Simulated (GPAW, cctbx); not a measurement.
## How far are the atoms of (PbSe)3(SnSe)3 from free atoms?

Question: by how much does bonding change the X-ray structure factors of (PbSe)3(SnSe)3, and what does a routine refinement make of it?

The cell is a (PbSe)3(SnSe)3 superlattice along [001] of the rock-salt type, started at the mean lattice constant and relaxed freely, with no substrate. All numbers below are calculated.

## Step 1: Find the equilibrium geometry

The density hangs on the geometry, so cell and atoms are relaxed first, with the symmetry held. The cutoff is set higher than for the density because stress converges slowly with plane waves.

Settings: GPAW 26.7.0, PBE, 570 eV, 5×5×2 k-points (along the axes of the calculation cell), Fermi–Dirac width 0.05 eV, BFGS to 0.03 eV/Å.

```text
cell
1.0
     4.341635636    0.000000000    0.000000000
     0.000000000    4.341635636    0.000000000
     0.000000000    0.000000000   18.420000000
Pb Se Sn
3 6 3
Direct
0.000000000 0.000000000 0.833333333
0.500000000 0.500000000 0.000000000
0.000000000 0.000000000 0.166666667
0.500000000 0.500000000 0.833333333
0.000000000 0.000000000 0.000000000
0.500000000 0.500000000 0.166666667
0.000000000 0.000000000 0.333333333
0.500000000 0.500000000 0.500000000
0.000000000 0.000000000 0.666666667
0.500000000 0.500000000 0.333333333
0.000000000 0.000000000 0.500000000
0.500000000 0.500000000 0.666666667
```

```console
$ OMP_NUM_THREADS=1 mpirun -n 4 gpaw python run.py > gpaw.log
```

```text
BFGS:    0      -50.425053        0.171244
BFGS:    1      -50.426743        0.161519
BFGS:    2      -50.442070        0.101836
BFGS:    3      -50.442782        0.103997
BFGS:    4      -50.445283        0.088934
BFGS:    5      -50.447348        0.051833
BFGS:    6      -50.448332        0.018671
cell  4.3332 4.3332 18.4231  90.00 90.00 90.00
volume 345.921 A^3, largest force 0.019 eV/A, largest stress 0.02 GPa
```

After 6 steps the volume has changed by -0.4 % and the energy by -0.023 eV; the largest stress left is 0.02 GPa. It took 5.5 min on 4 cores of Arm Neoverse V2 (shared host), peak memory 1.9 GiB.

Relaxed structure: P4/mmm (no. 123), a = 4.3332 Å, b = 4.3332 Å, c = 18.4231 Å, α = 90.00°, β = 90.00°, γ = 90.00°.

| atom | mult. | x | y | z |
| --- | --- | --- | --- | --- |
| Pb1 | 2 | 0 | 0 | 0.8312 |
| Pb2 | 1 | 1/2 | 1/2 | 0 |
| Sn1 | 2 | 1/2 | 1/2 | 0.3355 |
| Sn2 | 1 | 0 | 0 | 1/2 |
| Se1 | 2 | 1/2 | 1/2 | 0.8296 |
| Se2 | 1 | 0 | 0 | 0 |
| Se3 | 2 | 0 | 0 | 0.3368 |
| Se4 | 1 | 1/2 | 1/2 | 1/2 |

## Step 2: The all-electron density

X-rays see the whole electron density, so the PAW density is rebuilt with its core regions. Subtracting spherical free atoms from the same code cancels the cores and leaves the deformation density Δρ, the part due to bonding.

Settings: PBE, 450 eV, 6×6×2 k-points (along the axes of the calculation cell), Fermi–Dirac width 0.05 eV; primitive cell of 12 atoms.

```console
$ OMP_NUM_THREADS=1 mpirun -n 4 gpaw python run.py > gpaw.log
```

```text
|iter:   1|       0s |  -51.477437 | -0.10 |       |
|iter:   2|       5s |  -51.196135 | -1.68 | -1.24 |
|iter:   3|      10s |  -50.234610 | -1.38 | -1.30 |
...
|iter:   9|      42s |  -50.219086c| -5.76 | -3.58 |
|iter:  10|      47s |  -50.219084c| -6.67 | -4.08c|
|iter:  11|      53s |  -50.219084c| -7.55c| -4.60c|
```

```text
grid (48, 48, 192)  electrons 600.000  moved by bonding 2.172 e
deformation density beyond 0.5 A of the nuclei: max 0.048, min -0.031 e/A^3
atom        x       y       z   Voronoi charge  moment
Pb1    0.0000  0.0000  0.8312      0.298       0.00
Pb2    0.5000  0.5000  0.0000      0.300       0.00
Pb3    0.0000  0.0000  0.1688      0.298       0.00
Sn4    0.5000  0.5000  0.3355      0.260       0.00
Sn5    0.0000  0.0000  0.5000      0.259       0.00
Sn6    0.5000  0.5000  0.6645      0.260       0.00
Se7    0.5000  0.5000  0.8295     -0.295       0.00
Se8    0.0000  0.0000  0.0000     -0.302       0.00
Se9    0.5000  0.5000  0.1705     -0.295       0.00
Se10   0.0000  0.0000  0.3369     -0.263       0.00
Se11   0.5000  0.5000  0.5000     -0.256       0.00
Se12   0.0000  0.0000  0.6631     -0.263       0.00
mean inner potential of superposed free atoms 15.978 V
total magnetic moment 0.000 muB
```

Deformation density in a plane through the shortest contact of the Sn atom at the origin, in 0.01 e/Å³ (clipped at ±99); x from -1.6 to 4.6 Å, y from 2.4 down to -2.4 Å:

```text
  1   2   2   1   0   1   2   2   0  -2  -1   1   0  -2  -1   1
  0   1   2   3   4   3   1   0  -1  -2  -1   0  -1  -2  -1   0
 -1   0   1   3   3   2   0   0  -1   0   1   2   2   0   0   0
  0  -1  -1   0   1   0  -1  -1   0   1   3   4   3   2   0  -1
  1  -1  -2  -2   0  -2  -2  -1   1   2   2   2   2   2   2   0
  3   0  -2   0   .   1  -2   1   3   3  -1   .  -1   2   3   1
  4   1   0   .   .   2  -1   2   4   4  -1   .   .   2   4   2
  3   0  -2   0   .   1  -2   1   3   3  -1   .  -1   2   3   1
  1  -1  -2  -2   0  -2  -2  -1   1   2   2   2   2   2   2   0
  0  -1  -1   0   1   0  -1  -1   0   1   3   4   3   2   0  -1
 -1   0   1   3   3   2   0   0  -1   0   1   2   2   0   0   0
  0   1   2   3   4   3   1   0  -1  -2  -1   0  -1  -2  -1   0
  1   2   2   1   0   1   2   2   0  -2  -1   1   0  -2  -1   1
```

Atoms in or within 0.15 Å of the plane: Sn (0.0, 0.0), Se (3.0, 0.0) Å. Dots mark points within about 0.45 Å of a nucleus; large values next to them are atomic features.

Se gains most (-0.28 e) and Pb loses most (+0.30 e), in averages over each element's sites; Se is the most electronegative element, but the order of the others doesn't follow electronegativity. Such charges fall far short of formal ones, since overlapping free atoms already put density on their neighbours. Along the shortest contact from the Sn atom at the map's origin, Sn–Se at 3.01 Å, Δρ is +0.03 e/Å³ at the midpoint and highest, +0.05, 1.92 Å from Sn (points within 0.5 Å of a nucleus left out): little piles up between the atoms. At the midpoints of other shortest contacts it is +0.03 (Pb–Se, 3.06 Å) e/Å³. Point values carry grid noise of about 0.01 e/Å³. The run needed 11 iterations, 68 s.

## Step 3: From the density to structure factors

The Fourier components of Δρ, added to those of the free atoms, give the static X-ray structure factors; the Mott–Bethe relation turns them into the Fourier components V of the potential that fast electrons feel.

```text
static structure factors of the conventional cell: F in electrons, V (Mott-Bethe) in volts
   h  k  l      d  |F| table  |F| free   |F| DFT   change   |V| free  |V| DFT  change %
   0  0  1 18.4231    58.171    58.140    58.137   -0.003     0.471    0.483      2.6
   0  0  2  9.2115     1.475     1.472     1.472   -0.001     0.015    0.015        -
   0  0  3  6.1410    31.437    31.353    31.352   -0.002     0.288    0.289      0.3
   0  0  4  4.6058     3.537     3.528     3.537    0.009     0.043    0.040     -6.1
   1  0  0  4.3332    30.996    30.906    30.893   -0.013     0.272    0.275      1.2
   1  0  1  4.2181     0.588     0.586     0.584   -0.002     0.003    0.003        -
   1  0  2  3.9210    62.303    62.132    62.050   -0.082     0.522    0.539      3.2
   0  0  5  3.6846    86.715    86.556    86.649    0.092     1.091    1.074     -1.5
   1  0  3  3.5405   177.244   177.063   175.965   -1.098     2.499    2.682      7.3
   1  0  4  3.1560    58.734    58.622    58.641    0.019     0.521    0.519     -0.5
   0  0  6  3.0705   515.003   515.012   515.648    0.636    10.351   10.271     -0.8
   1  1  0  3.0640   516.580   516.590   517.211    0.621    10.376   10.299     -0.7
   1  1  1  3.0225    55.097    54.988    55.018    0.030     0.394    0.391     -0.9
   1  1  2  2.9074     1.382     1.380     1.381    0.002     0.012    0.012        -
```

The largest X-ray change is -1.10 e on 103, 0.6 % of |F|. For electrons V goes as (Z − F)/g², so a change of F counts against Z − F, which is small at low angle and wherever the atoms' terms cancel: |V| of 103 moves by +7.3 % (2.50 to 2.68 V) against -0.6 % in |F|. The last three rows still change by up to 0.62 e; the table stops while the angles are still low. The tabulated Hartree–Fock atoms differ from the free DFT atoms by up to 0.18 e, so the choice of reference atom matters too.

## Step 4: What a spherical-atom refinement makes of it

Routine crystallography fits spherical atoms. To see the bias, intensities are simulated from tabulated atoms plus the DFT change ΔF, so that bonding alone can misfit (15932 reflections of the full sphere, merged to the counts below, to 0.45 Å, 1 % proportional noise plus counting noise, assumed isotropic U as listed, Δρ smeared by the mean U) and refined with cctbx over different ranges.

| range | data | R1 | GooF | U Pb1 (true 0.0032) | U Pb2 (true 0.0032) | U Sn1 (true 0.0039) | U Sn2 (true 0.0039) | largest shift (Å) | Δρ max, min (e/Å³) |
| --- | --- | --- | --- | --- | --- | --- | --- | --- | --- |
| all data | 1296 | 0.0062 | 0.93 | 0.0032 | 0.0032 | 0.0039 | 0.0039 | 0.0000 | 0.87, -0.87 |
| low resolution, d > 0.84 | 245 | 0.0043 | 0.91 | 0.0033 | 0.0033 | 0.0040 | 0.0039 | 0.0002 | 0.35, -0.33 |
| high order, d < 0.75 | 971 | 0.0069 | 0.92 | 0.0032 | 0.0032 | 0.0039 | 0.0039 | 0.0000 | 0.82, -0.78 |
| occupancies free, d > 0.7 | 393 | 0.0046 | 0.93 | 0.0033 | 0.0032 | 0.0040 | 0.0039 | 0.0002 | 0.51, -0.58 |

With all data GooF is 0.93, so at this noise the bonding hardly shows; the top residual peak lies 1.08 Å from Se and 2.06 Å from Pb. No U is off by more than 3 s.u. at low resolution. With Pb1 held at 1 and the scale free, the other occupancies refine to Pb2 0.999(0.001), Sn1 1.000(0.001), Sn2 0.998(0.002) and Se1 1.000(0.002), within three s.u. of full.

## Step 5: Answer

Bonding moves 2.17 e in the primitive cell of (PbSe)3(SnSe)3 and changes the structure factors of the conventional cell in the table above by at most 1.10 e (103, 0.6 %). The shortest bond, Sn–Se, has Δρ = +0.03 e/Å³ at its midpoint. With all data GooF is 0.93, so at this noise the bonding hardly shows. Limits: static density, frozen cores, no spin–orbit coupling.

[Outputs are excerpts: Python notices, other lines and further rows are left out; steps that failed or that the build refused (PBEsol, TPSS) are not shown.]

[Logs are printed without paths, hosts, clocks, repeated set-up lines and the standing remarks that a program may print on its own settings, such as how far it seeks lower states.]
